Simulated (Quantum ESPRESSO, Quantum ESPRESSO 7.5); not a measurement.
# C (diamond type): gap and tunnelling decay against the lattice constant

Wanted: energy, gap and decay constants of C (diamond type) over a range of lattice constants.

Method: plane-wave DFT, PBE, GBRV ultrasoft pseudopotentials, in Quantum ESPRESSO 7.5.

Report form: the programs' logs are mostly left out.

### Step 1. The starting structure

It takes space group Fd-3m (No. 227, cubic). Conventional cell: a = 3.356 Å, b = 3.356 Å, c = 3.356 Å, α = 90.00°, β = 90.00°, γ = 90.00°. C has 4 C at 1.45 Å nearest.

### Step 2. Ground state, a = 3.356 Å

pwcond needs a cell whose third axis lies along the current and stands perpendicular to the other two.

a0.scf.in

```
&control
  prefix = 'a0.scf'
  outdir = './out'
  pseudo_dir = './pseudo'
  calculation = 'scf'
  tprnfor = .true.
/
&system
  ibrav = 0
  nat = 4
  ntyp = 1
  ecutwfc = 40
  ecutrho = 200
  occupations = 'fixed'
  nbnd = 12
/
&electrons
  conv_thr = 1e-09
  mixing_beta = 0.6
  electron_maxstep = 120
/
ATOMIC_SPECIES
  C   12.0110  c_pbe_v1.2.uspp.F.UPF
CELL_PARAMETERS angstrom
  2.37305035766205 0.00000000000000 0.00000000000000
  0.00000000000000 2.37305035766205 0.00000000000000
  0.00000000000000 0.00000000000000 3.35600000000000
ATOMIC_POSITIONS crystal
  C   0.000000000000 0.000000000000 0.000000000000
  C   0.500000000000 0.000000000000 0.250000000000
  C   0.500000000000 0.500000000000 0.500000000000
  C   0.000000000000 0.500000000000 0.750000000000
K_POINTS automatic
  10 10 8 0 0 0
```

Run with:

```console
OMP_NUM_THREADS=1 mpirun -n 4 pw.x -nk 4 -in a0.scf.in > a0.scf.out
```

It took 3 s on 4 MPI ranks of Intel Xeon at 2.70GHz, shared host; peak memory 0.21 GiB.

Read from the output:

```
free energy                          : -623.6117 eV
valence top, on the run's zero       : 16.89 eV
conduction bottom, on the run's zero : 21.47 eV
gap by band count                    : 4.576 eV
```

### Step 3. Complex bands with pwcond.x, a = 3.356 Å

ikind = 0 solves one period of the crystal for all kz, real and complex, at each energy and k across. ewind and epsproj trim the two-dimensional plane-wave basis; nz1 sets the subslabs.

a0.cbs.in

```
&inputcond
  outdir = './out'
  prefixl = 'a0.scf'
  band_file = 'a0.cbs'
  ikind = 0
  ewind = 4.0
  epsproj = 1e-05
  nz1 = 7
  energy0 = 6.45
  denergy = -0.15
/
3
  0.00000000 0.00000000 1.00000000
  0.50000000 0.00000000 1.00000000
  0.50000000 0.50000000 1.00000000
51
```

Run with:

```console
OMP_NUM_THREADS=1 mpirun -n 4 pwcond.x -in a0.cbs.in > a0.cbs.out
```

The job ended after 18 s (4 MPI ranks; peak memory 0.2 GiB; 70 s of CPU time).

Numbers from this step:

* peak of the smallest κ at the zone centre: 0.308 Å⁻¹
* energy of the peak at the zone centre: 2.85 eV

K across = (0, 0) in the cell's reciprocal vectors; values within 0.0025 1/Å of each other count once, columns are sorted by size at each energy, a dash where no further value was kept. Table of Im kz of the slowest decaying states by energy, zero at the highest filled level of the SCF mesh:

| energy (eV) | decay 1 (Å⁻¹) | decay 2 (Å⁻¹) | decay 3 (Å⁻¹) |
| --- | --- | --- | --- |
| -1.05 | 1.53 | 2.42 | 2.81 |
| -0.90 | 1.51 | 2.41 | 2.8 |
| -0.60 | 1.47 | 2.40 | 2.79 |
| -0.45 | 1.45 | 2.39 | 2.78 |
| -0.30 | 1.43 | 2.38 | 2.77 |
| 0.00 | 0.012 | 0.019 | 0.039 |
| 0.15 | 0.101 | 0.157 | 1.36 |
| 0.30 | 0.14 | 0.218 | 1.34 |
| 0.60 | 0.191 | 0.303 | 1.29 |
| 0.75 | 0.21 | 0.337 | 1.27 |
| 1.05 | 0.24 | 0.395 | 1.22 |
| 1.20 | 0.252 | 0.42 | 1.19 |
| 1.35 | 0.263 | 0.444 | 1.17 |
| 1.65 | 0.28 | 0.486 | 1.11 |
| 1.80 | 0.286 | 0.505 | 1.08 |
| 1.95 | 0.292 | 0.523 | 1.06 |
| 2.25 | 0.3 | 0.557 | 0.997 |
| 2.40 | 0.303 | 0.573 | 0.966 |
| 2.55 | 0.306 | 0.588 | 0.933 |
| 2.85 | 0.308 | 0.615 | 0.865 |
| 3.00 | 0.308 | 0.628 | 0.828 |
| 3.15 | 0.307 | 0.64 | 0.79 |
| 3.45 | 0.303 | 0.663 | 0.705 |
| 3.60 | 0.3 | 0.659 | 0.674 |
| 3.75 | 0.297 | 0.608 | 0.684 |
| 4.05 | 0.287 | 0.488 | 0.703 |
| 4.20 | 0.28 | 0.414 | 0.712 |
| 4.35 | 0.274 | 0.322 | 0.721 |
| 4.65 | 0.256 | 0.737 | 2.11 |
| 4.80 | 0.246 | 0.744 | 2.10 |
| 5.10 | 0.222 | 0.758 | 2.08 |
| 5.25 | 0.207 | 0.765 | 2.08 |
| 5.40 | 0.19 | 0.771 | 2.07 |
| 5.70 | 0.147 | 0.782 | 2.05 |
| 5.85 | 0.117 | 0.787 | 2.04 |
| 6.00 | 0.073 | 0.792 | 2.03 |
| 6.30 | 0.31 | 0.801 | 2.02 |
| 6.45 | 0.397 | 0.805 | 2.01 |

K across = (1/2, 0) in the cell's reciprocal vectors; values within 0.0025 1/Å of each other count once, columns are sorted by size at each energy, a dash where no further value was kept. The Im kz of the slowest decaying states by energy, zero at the highest filled level of the SCF mesh:

| energy (eV) | decay 1 (Å⁻¹) | decay 2 (Å⁻¹) | decay 3 (Å⁻¹) |
| --- | --- | --- | --- |
| -1.05 | 0.426 | 0.908 | 2.10 |
| -0.75 | 0.449 | 0.923 | 2.06 |
| -0.60 | 0.459 | 0.929 | 2.05 |
| -0.30 | 0.478 | 0.938 | 2.01 |
| 0.00 | 0.495 | 0.945 | 1.98 |
| 0.30 | 0.511 | 0.948 | 1.94 |
| 0.45 | 0.518 | 0.949 | 1.93 |
| 0.75 | 0.531 | 0.95 | 1.89 |
| 1.05 | 0.544 | 0.948 | 1.86 |
| 1.35 | 0.554 | 0.945 | 1.82 |
| 1.50 | 0.56 | 0.943 | 1.80 |
| 1.80 | 0.569 | 0.937 | 1.77 |
| 2.10 | 0.577 | 0.93 | 1.73 |
| 2.25 | 0.581 | 0.926 | 1.71 |
| 2.55 | 0.588 | 0.917 | 1.67 |
| 2.85 | 0.594 | 0.907 | 1.63 |
| 3.15 | 0.599 | 0.895 | 1.59 |
| 3.30 | 0.601 | 0.889 | 1.57 |
| 3.60 | 0.604 | 0.875 | 1.53 |
| 3.90 | 0.607 | 0.86 | 1.49 |
| 4.05 | 0.608 | 0.853 | 1.47 |
| 4.35 | 0.609 | 0.836 | 1.42 |
| 4.65 | 0.609 | 0.818 | 1.38 |
| 4.95 | 0.608 | 0.798 | 1.33 |
| 5.10 | 0.607 | 0.788 | 1.31 |
| 5.40 | 0.605 | 0.766 | 1.26 |
| 5.70 | 0.601 | 0.743 | 1.21 |
| 6.00 | 0.596 | 0.717 | 1.16 |
| 6.15 | 0.592 | 0.704 | 1.13 |
| 6.45 | 0.585 | 0.675 | 1.07 |

K across = (1/2, 1/2) in the cell's reciprocal vectors; values within 0.0025 1/Å of each other count once, columns are sorted by size at each energy, a dash where no further value was kept. The Im kz of the slowest decaying states by energy, zero at the highest filled level of the SCF mesh:

| energy (eV) | decay 1 (Å⁻¹) | decay 2 (Å⁻¹) | decay 3 (Å⁻¹) |
| --- | --- | --- | --- |
| -1.05 | 0.55 | 3.02 | 3.20 |
| -0.90 | 0.548 | 3.01 | 3.19 |
| -0.60 | 0.543 | 3.00 | 3.18 |
| -0.45 | 0.541 | 2.99 | 3.18 |
| -0.30 | 0.537 | 2.98 | 3.17 |
| 0.00 | 0.53 | 2.97 | 3.16 |
| 0.15 | 0.526 | 2.96 | 3.16 |
| 0.30 | 0.522 | 2.96 | 3.15 |
| 0.60 | 0.513 | 2.94 | 3.14 |
| 0.75 | 0.508 | 2.93 | 3.13 |
| 1.05 | 0.496 | 2.92 | 3.12 |
| 1.20 | 0.49 | 2.91 | 3.12 |
| 1.35 | 0.484 | 2.91 | 3.11 |
| 1.65 | 0.47 | 2.89 | 3.10 |
| 1.80 | 0.463 | 2.88 | 3.10 |
| 1.95 | 0.455 | 2.88 | 3.09 |
| 2.25 | 0.438 | 2.86 | 3.08 |
| 2.40 | 0.429 | 2.85 | 3.07 |
| 2.55 | 0.419 | 2.85 | 3.07 |
| 2.85 | 0.398 | 2.83 | 3.06 |
| 3.00 | 0.387 | 2.82 | 3.05 |
| 3.15 | 0.376 | 2.82 | 3.05 |
| 3.45 | 0.35 | 2.80 | 3.04 |
| 3.60 | 0.336 | 2.79 | 3.03 |
| 3.75 | 0.321 | 2.79 | 3.02 |
| 4.05 | 0.287 | 2.77 | 3.01 |
| 4.20 | 0.268 | 2.76 | 3.01 |
| 4.35 | 0.248 | 2.76 | 3 |
| 4.65 | 0.198 | 2.74 | 2.99 |
| 4.80 | 0.167 | 2.73 | 2.98 |
| 5.10 | 0.067 | 2.72 | 2.97 |
| 5.25 | 2.71 | 2.96 | - |
| 5.40 | 2.7 | 2.96 | - |
| 5.70 | 2.68 | 2.95 | - |
| 5.85 | 2.68 | 2.94 | - |
| 6.00 | 2.67 | 2.94 | - |
| 6.30 | 2.65 | 2.92 | - |
| 6.45 | 2.64 | 2.92 | - |

### Step 4. SCF with pw.x, a = 3.409 Å

a1.scf.in is the input of step 2 with these lines changed:

```diff
@@ -1,3 +1,3 @@
 &control
-  prefix = 'a0.scf'
+  prefix = 'a1.scf'
   outdir = './out'
@@ -24,5 +24,5 @@
 CELL_PARAMETERS angstrom
-  2.37305035766205 0.00000000000000 0.00000000000000
-  0.00000000000000 2.37305035766205 0.00000000000000
-  0.00000000000000 0.00000000000000 3.35600000000000
+  2.41052701706494 0.00000000000000 0.00000000000000
+  0.00000000000000 2.41052701706494 0.00000000000000
+  0.00000000000000 0.00000000000000 3.40900000000000
 ATOMIC_POSITIONS crystal
```

Run with:

```console
OMP_NUM_THREADS=1 mpirun -n 4 pw.x -nk 4 -in a1.scf.in > a1.scf.out
```

Run time: 3.5 s. Hardware: 4 MPI ranks; peak memory 0.21 GiB.

This step gave:

```
free energy                          : -624.1532 eV
valence top, on the run's zero       : 15.93 eV
conduction bottom, on the run's zero : 20.39 eV
gap by band count                    : 4.461 eV
```

### Step 5. Complex bands with pwcond.x, a = 3.409 Å

a1.cbs.in is the input of step 3 with these lines changed:

```diff
@@ -2,4 +2,4 @@
   outdir = './out'
-  prefixl = 'a0.scf'
-  band_file = 'a0.cbs'
+  prefixl = 'a1.scf'
+  band_file = 'a1.cbs'
   ikind = 0
```

Run with:

```console
OMP_NUM_THREADS=1 mpirun -n 4 pwcond.x -in a1.cbs.in > a1.cbs.out
```

Elapsed: 16 s, on 4 MPI ranks; peak memory 0.21 GiB.

Read from the output:

| Quantity | Value |
| --- | --- |
| peak of the smallest κ at the zone centre | 0.309 Å⁻¹ |

### Step 6. Self-consistent run, a = 3.463 Å

a2.scf.in is the input of step 4 with these lines changed:

```diff
@@ -1,3 +1,3 @@
 &control
-  prefix = 'a1.scf'
+  prefix = 'a2.scf'
   outdir = './out'
@@ -24,5 +24,5 @@
 CELL_PARAMETERS angstrom
-  2.41052701706494 0.00000000000000 0.00000000000000
-  0.00000000000000 2.41052701706494 0.00000000000000
-  0.00000000000000 0.00000000000000 3.40900000000000
+  2.44871078324901 0.00000000000000 0.00000000000000
+  0.00000000000000 2.44871078324901 0.00000000000000
+  0.00000000000000 0.00000000000000 3.46300000000000
 ATOMIC_POSITIONS crystal
```

Run with:

```console
OMP_NUM_THREADS=1 mpirun -n 4 pw.x -nk 4 -in a2.scf.in > a2.scf.out
```

Elapsed: 3.8 s, on 4 MPI ranks; peak memory 0.2 GiB.

This step gave:

| Quantity | Value |
| --- | --- |
| free energy | -624.5263 eV |
| valence top, on the run's zero | 15.00 eV |
| conduction bottom, on the run's zero | 19.35 eV |
| gap by band count | 4.350 eV |

The run needed 7 iterations to bring the estimated error under 1e-09 Ry.

### Step 7. Complex bands with pwcond.x, a = 3.463 Å

a2.cbs.in is the input of step 5 with these lines changed:

```diff
@@ -2,4 +2,4 @@
   outdir = './out'
-  prefixl = 'a1.scf'
-  band_file = 'a1.cbs'
+  prefixl = 'a2.scf'
+  band_file = 'a2.cbs'
   ikind = 0
```

Run with:

```console
OMP_NUM_THREADS=1 mpirun -n 4 pwcond.x -in a2.cbs.in > a2.cbs.out
```

Elapsed: 17 s, on 4 MPI ranks; peak memory 0.2 GiB; 66 s of CPU time.

Read from the output:

* peak of the smallest κ at the zone centre: 0.31 Å⁻¹

### Step 8. Ground state, a = 3.516 Å

a3.scf.in is the input of step 6 with these lines changed:

```diff
@@ -1,3 +1,3 @@
 &control
-  prefix = 'a2.scf'
+  prefix = 'a3.scf'
   outdir = './out'
@@ -24,5 +24,5 @@
 CELL_PARAMETERS angstrom
-  2.44871078324901 0.00000000000000 0.00000000000000
-  0.00000000000000 2.44871078324901 0.00000000000000
-  0.00000000000000 0.00000000000000 3.46300000000000
+  2.48618744265190 0.00000000000000 0.00000000000000
+  0.00000000000000 2.48618744265190 0.00000000000000
+  0.00000000000000 0.00000000000000 3.51600000000000
 ATOMIC_POSITIONS crystal
```

Run with:

```console
OMP_NUM_THREADS=1 mpirun -n 4 pw.x -nk 4 -in a3.scf.in > a3.scf.out
```

Wall time 3.4 s (4 MPI ranks); peak memory 0.21 GiB; 12 s of CPU time.

Read from the output:

| Quantity | Value |
| --- | --- |
| free energy | -624.7356 eV |
| valence top, on the run's zero | 14.13 eV |
| conduction bottom, on the run's zero | 18.38 eV |
| gap by band count | 4.247 eV |

### Step 9. Complex bands with pwcond.x, a = 3.516 Å

a3.cbs.in is the input of step 7 with these lines changed:

```diff
@@ -2,4 +2,4 @@
   outdir = './out'
-  prefixl = 'a2.scf'
-  band_file = 'a2.cbs'
+  prefixl = 'a3.scf'
+  band_file = 'a3.cbs'
   ikind = 0
```

Run with:

```console
OMP_NUM_THREADS=1 mpirun -n 4 pwcond.x -in a3.cbs.in > a3.cbs.out
```

It took 22 s on 4 MPI ranks; peak memory 0.2 GiB.

This step gave:

```
energy of the peak at the zone centre : 2.55 eV
```

### Step 10. SCF with pw.x, a = 3.57 Å

a4.scf.in is the input of step 8 with these lines changed:

```diff
@@ -1,3 +1,3 @@
 &control
-  prefix = 'a3.scf'
+  prefix = 'a4.scf'
   outdir = './out'
@@ -24,5 +24,5 @@
 CELL_PARAMETERS angstrom
-  2.48618744265190 0.00000000000000 0.00000000000000
-  0.00000000000000 2.48618744265190 0.00000000000000
-  0.00000000000000 0.00000000000000 3.51600000000000
+  2.52437120883597 0.00000000000000 0.00000000000000
+  0.00000000000000 2.52437120883597 0.00000000000000
+  0.00000000000000 0.00000000000000 3.57000000000000
 ATOMIC_POSITIONS crystal
```

Run with:

```console
OMP_NUM_THREADS=1 mpirun -n 4 pw.x -nk 4 -in a4.scf.in > a4.scf.out
```

Wall time 3.4 s (4 MPI ranks); peak memory 0.21 GiB.

This step gave:

* free energy: -624.8067 eV
* valence top, on the run's zero: 13.30 eV
* conduction bottom, on the run's zero: 17.44 eV
* gap by band count: 4.145 eV

### Step 11. Complex band structure, a = 3.57 Å

a4.cbs.in is the input of step 9 with these lines changed:

```diff
@@ -2,4 +2,4 @@
   outdir = './out'
-  prefixl = 'a3.scf'
-  band_file = 'a3.cbs'
+  prefixl = 'a4.scf'
+  band_file = 'a4.cbs'
   ikind = 0
```

Run with:

```console
OMP_NUM_THREADS=1 mpirun -n 4 pwcond.x -in a4.cbs.in > a4.cbs.out
```

The job ended after 20 s (4 MPI ranks; peak memory 0.21 GiB; 78 s of CPU time).

Numbers from this step:

| Quantity | Value |
| --- | --- |
| peak of the smallest κ at the zone centre | 0.311 Å⁻¹ |

K across = (0, 0) in the cell's reciprocal vectors; values within 0.0025 1/Å of each other count once, columns are sorted by size at each energy, a dash where no further value was kept. The Im kz of the slowest decaying states by energy, zero at the highest filled level of the SCF mesh:

| energy (eV) | decay 1 (Å⁻¹) | decay 2 (Å⁻¹) | decay 3 (Å⁻¹) |
| --- | --- | --- | --- |
| -1.05 | 1.40 | 2.32 | 2.70 |
| -0.75 | 1.35 | 2.30 | 2.69 |
| -0.60 | 1.33 | 2.30 | 2.68 |
| -0.30 | 1.29 | 2.28 | 2.67 |
| 0.00 | 0.004 | 0.034 | 1.25 |
| 0.30 | 0.147 | 0.202 | 1.21 |
| 0.45 | 0.177 | 0.245 | 1.18 |
| 0.75 | 0.22 | 0.312 | 1.14 |
| 1.05 | 0.251 | 0.365 | 1.09 |
| 1.35 | 0.273 | 0.408 | 1.03 |
| 1.50 | 0.282 | 0.428 | 1.01 |
| 1.80 | 0.296 | 0.463 | 0.952 |
| 2.10 | 0.305 | 0.494 | 0.892 |
| 2.25 | 0.308 | 0.508 | 0.86 |
| 2.55 | 0.311 | 0.534 | 0.793 |
| 2.85 | 0.31 | 0.557 | 0.718 |
| 3.15 | 0.307 | 0.578 | 0.633 |
| 3.30 | 0.303 | 0.585 | 2.07 |
| 3.60 | 0.294 | 0.472 | 0.605 |
| 3.90 | 0.281 | 0.317 | 0.62 |
| 4.05 | 0.193 | 0.273 | 0.627 |
| 4.35 | 0.253 | 0.64 | 2.01 |
| 4.65 | 0.227 | 0.652 | 2.00 |
| 4.95 | 0.192 | 0.662 | 1.98 |
| 5.10 | 0.17 | 0.666 | 1.97 |
| 5.40 | 0.108 | 0.674 | 1.95 |
| 5.70 | 0.223 | 0.68 | 1.93 |
| 6.00 | 0.396 | 0.685 | 1.91 |
| 6.15 | 0.452 | 0.687 | 1.91 |
| 6.45 | 0.538 | 0.69 | 1.89 |

### Step 12. Ground state, a = 3.624 Å

a5.scf.in is the input of step 10 with these lines changed:

```diff
@@ -1,3 +1,3 @@
 &control
-  prefix = 'a4.scf'
+  prefix = 'a5.scf'
   outdir = './out'
@@ -24,5 +24,5 @@
 CELL_PARAMETERS angstrom
-  2.52437120883597 0.00000000000000 0.00000000000000
-  0.00000000000000 2.52437120883597 0.00000000000000
-  0.00000000000000 0.00000000000000 3.57000000000000
+  2.56255497502005 0.00000000000000 0.00000000000000
+  0.00000000000000 2.56255497502005 0.00000000000000
+  0.00000000000000 0.00000000000000 3.62400000000000
 ATOMIC_POSITIONS crystal
```

Run with:

```console
OMP_NUM_THREADS=1 mpirun -n 4 pw.x -nk 4 -in a5.scf.in > a5.scf.out
```

It took 4.7 s on 4 MPI ranks; peak memory 0.22 GiB; 17 s of CPU time.

This step gave:

| Quantity | Value |
| --- | --- |
| free energy | -624.7504 eV |
| valence top, on the run's zero | 12.50 eV |
| conduction bottom, on the run's zero | 16.55 eV |
| gap by band count | 4.046 eV |

### Step 13. Complex bands with pwcond.x, a = 3.624 Å

a5.cbs.in is the input of step 11 with these lines changed:

```diff
@@ -2,4 +2,4 @@
   outdir = './out'
-  prefixl = 'a4.scf'
-  band_file = 'a4.cbs'
+  prefixl = 'a5.scf'
+  band_file = 'a5.cbs'
   ikind = 0
```

Run with:

```console
OMP_NUM_THREADS=1 mpirun -n 4 pwcond.x -in a5.cbs.in > a5.cbs.out
```

Wall time 30 s (4 MPI ranks); peak memory 0.21 GiB; 1.9 min of CPU time.

This step gave:

```
peak of the smallest κ at the zone centre : 0.312 Å⁻¹
```

### Step 14. SCF with pw.x, a = 3.677 Å

a6.scf.in is the input of step 12 with these lines changed:

```diff
@@ -1,3 +1,3 @@
 &control
-  prefix = 'a5.scf'
+  prefix = 'a6.scf'
   outdir = './out'
@@ -24,5 +24,5 @@
 CELL_PARAMETERS angstrom
-  2.56255497502005 0.00000000000000 0.00000000000000
-  0.00000000000000 2.56255497502005 0.00000000000000
-  0.00000000000000 0.00000000000000 3.62400000000000
+  2.60003163442294 0.00000000000000 0.00000000000000
+  0.00000000000000 2.60003163442294 0.00000000000000
+  0.00000000000000 0.00000000000000 3.67700000000000
 ATOMIC_POSITIONS crystal
```

Run with:

```console
OMP_NUM_THREADS=1 mpirun -n 4 pw.x -nk 4 -in a6.scf.in > a6.scf.out
```

The job ended after 3.6 s (4 MPI ranks; peak memory 0.21 GiB; 12 s of CPU time).

Numbers from this step:

| Item | Value |
| --- | --- |
| free energy | -624.5856 eV |
| valence top, on the run's zero | 11.76 eV |
| conduction bottom, on the run's zero | 15.71 eV |
| gap by band count | 3.951 eV |

### Step 15. Complex bands with pwcond.x, a = 3.677 Å

a6.cbs.in is the input of step 13 with these lines changed:

```diff
@@ -2,4 +2,4 @@
   outdir = './out'
-  prefixl = 'a5.scf'
-  band_file = 'a5.cbs'
+  prefixl = 'a6.scf'
+  band_file = 'a6.cbs'
   ikind = 0
```

Run with:

```console
OMP_NUM_THREADS=1 mpirun -n 4 pwcond.x -in a6.cbs.in > a6.cbs.out
```

Run time: 22 s. Hardware: 4 MPI ranks; peak memory 0.21 GiB; 85 s of CPU time.

Numbers from this step:

```
energy of the peak at the zone centre : 2.4 eV
```

### Step 16. Self-consistent run, a = 3.731 Å

a7.scf.in is the input of step 14 with these lines changed:

```diff
@@ -1,3 +1,3 @@
 &control
-  prefix = 'a6.scf'
+  prefix = 'a7.scf'
   outdir = './out'
@@ -24,5 +24,5 @@
 CELL_PARAMETERS angstrom
-  2.60003163442294 0.00000000000000 0.00000000000000
-  0.00000000000000 2.60003163442294 0.00000000000000
-  0.00000000000000 0.00000000000000 3.67700000000000
+  2.63821540060701 0.00000000000000 0.00000000000000
+  0.00000000000000 2.63821540060701 0.00000000000000
+  0.00000000000000 0.00000000000000 3.73100000000000
 ATOMIC_POSITIONS crystal
```

Run with:

```console
OMP_NUM_THREADS=1 mpirun -n 4 pw.x -nk 4 -in a7.scf.in > a7.scf.out
```

The job ended after 4.5 s (4 MPI ranks; peak memory 0.22 GiB).

Numbers from this step:

* free energy: -624.3195 eV
* valence top, on the run's zero: 11.04 eV
* conduction bottom, on the run's zero: 14.90 eV
* gap by band count: 3.858 eV

(Part 1 of 2 ends here.)

[Logs are printed without paths, hosts, clocks, repeated set-up lines and the standing remarks that a program may print on its own settings, such as how far it seeks lower states.]

[Hosts, paths, dates, database ids (printed as entryN), source tags and the programs' standing remarks are cut or masked in the printed files.]

[Maps of the electrostatic potential energy from the unnamed code leave out the sawtooth potential of an applied field or a dipole correction, so their vacuum need not be flat; planar profiles and work functions include it.]
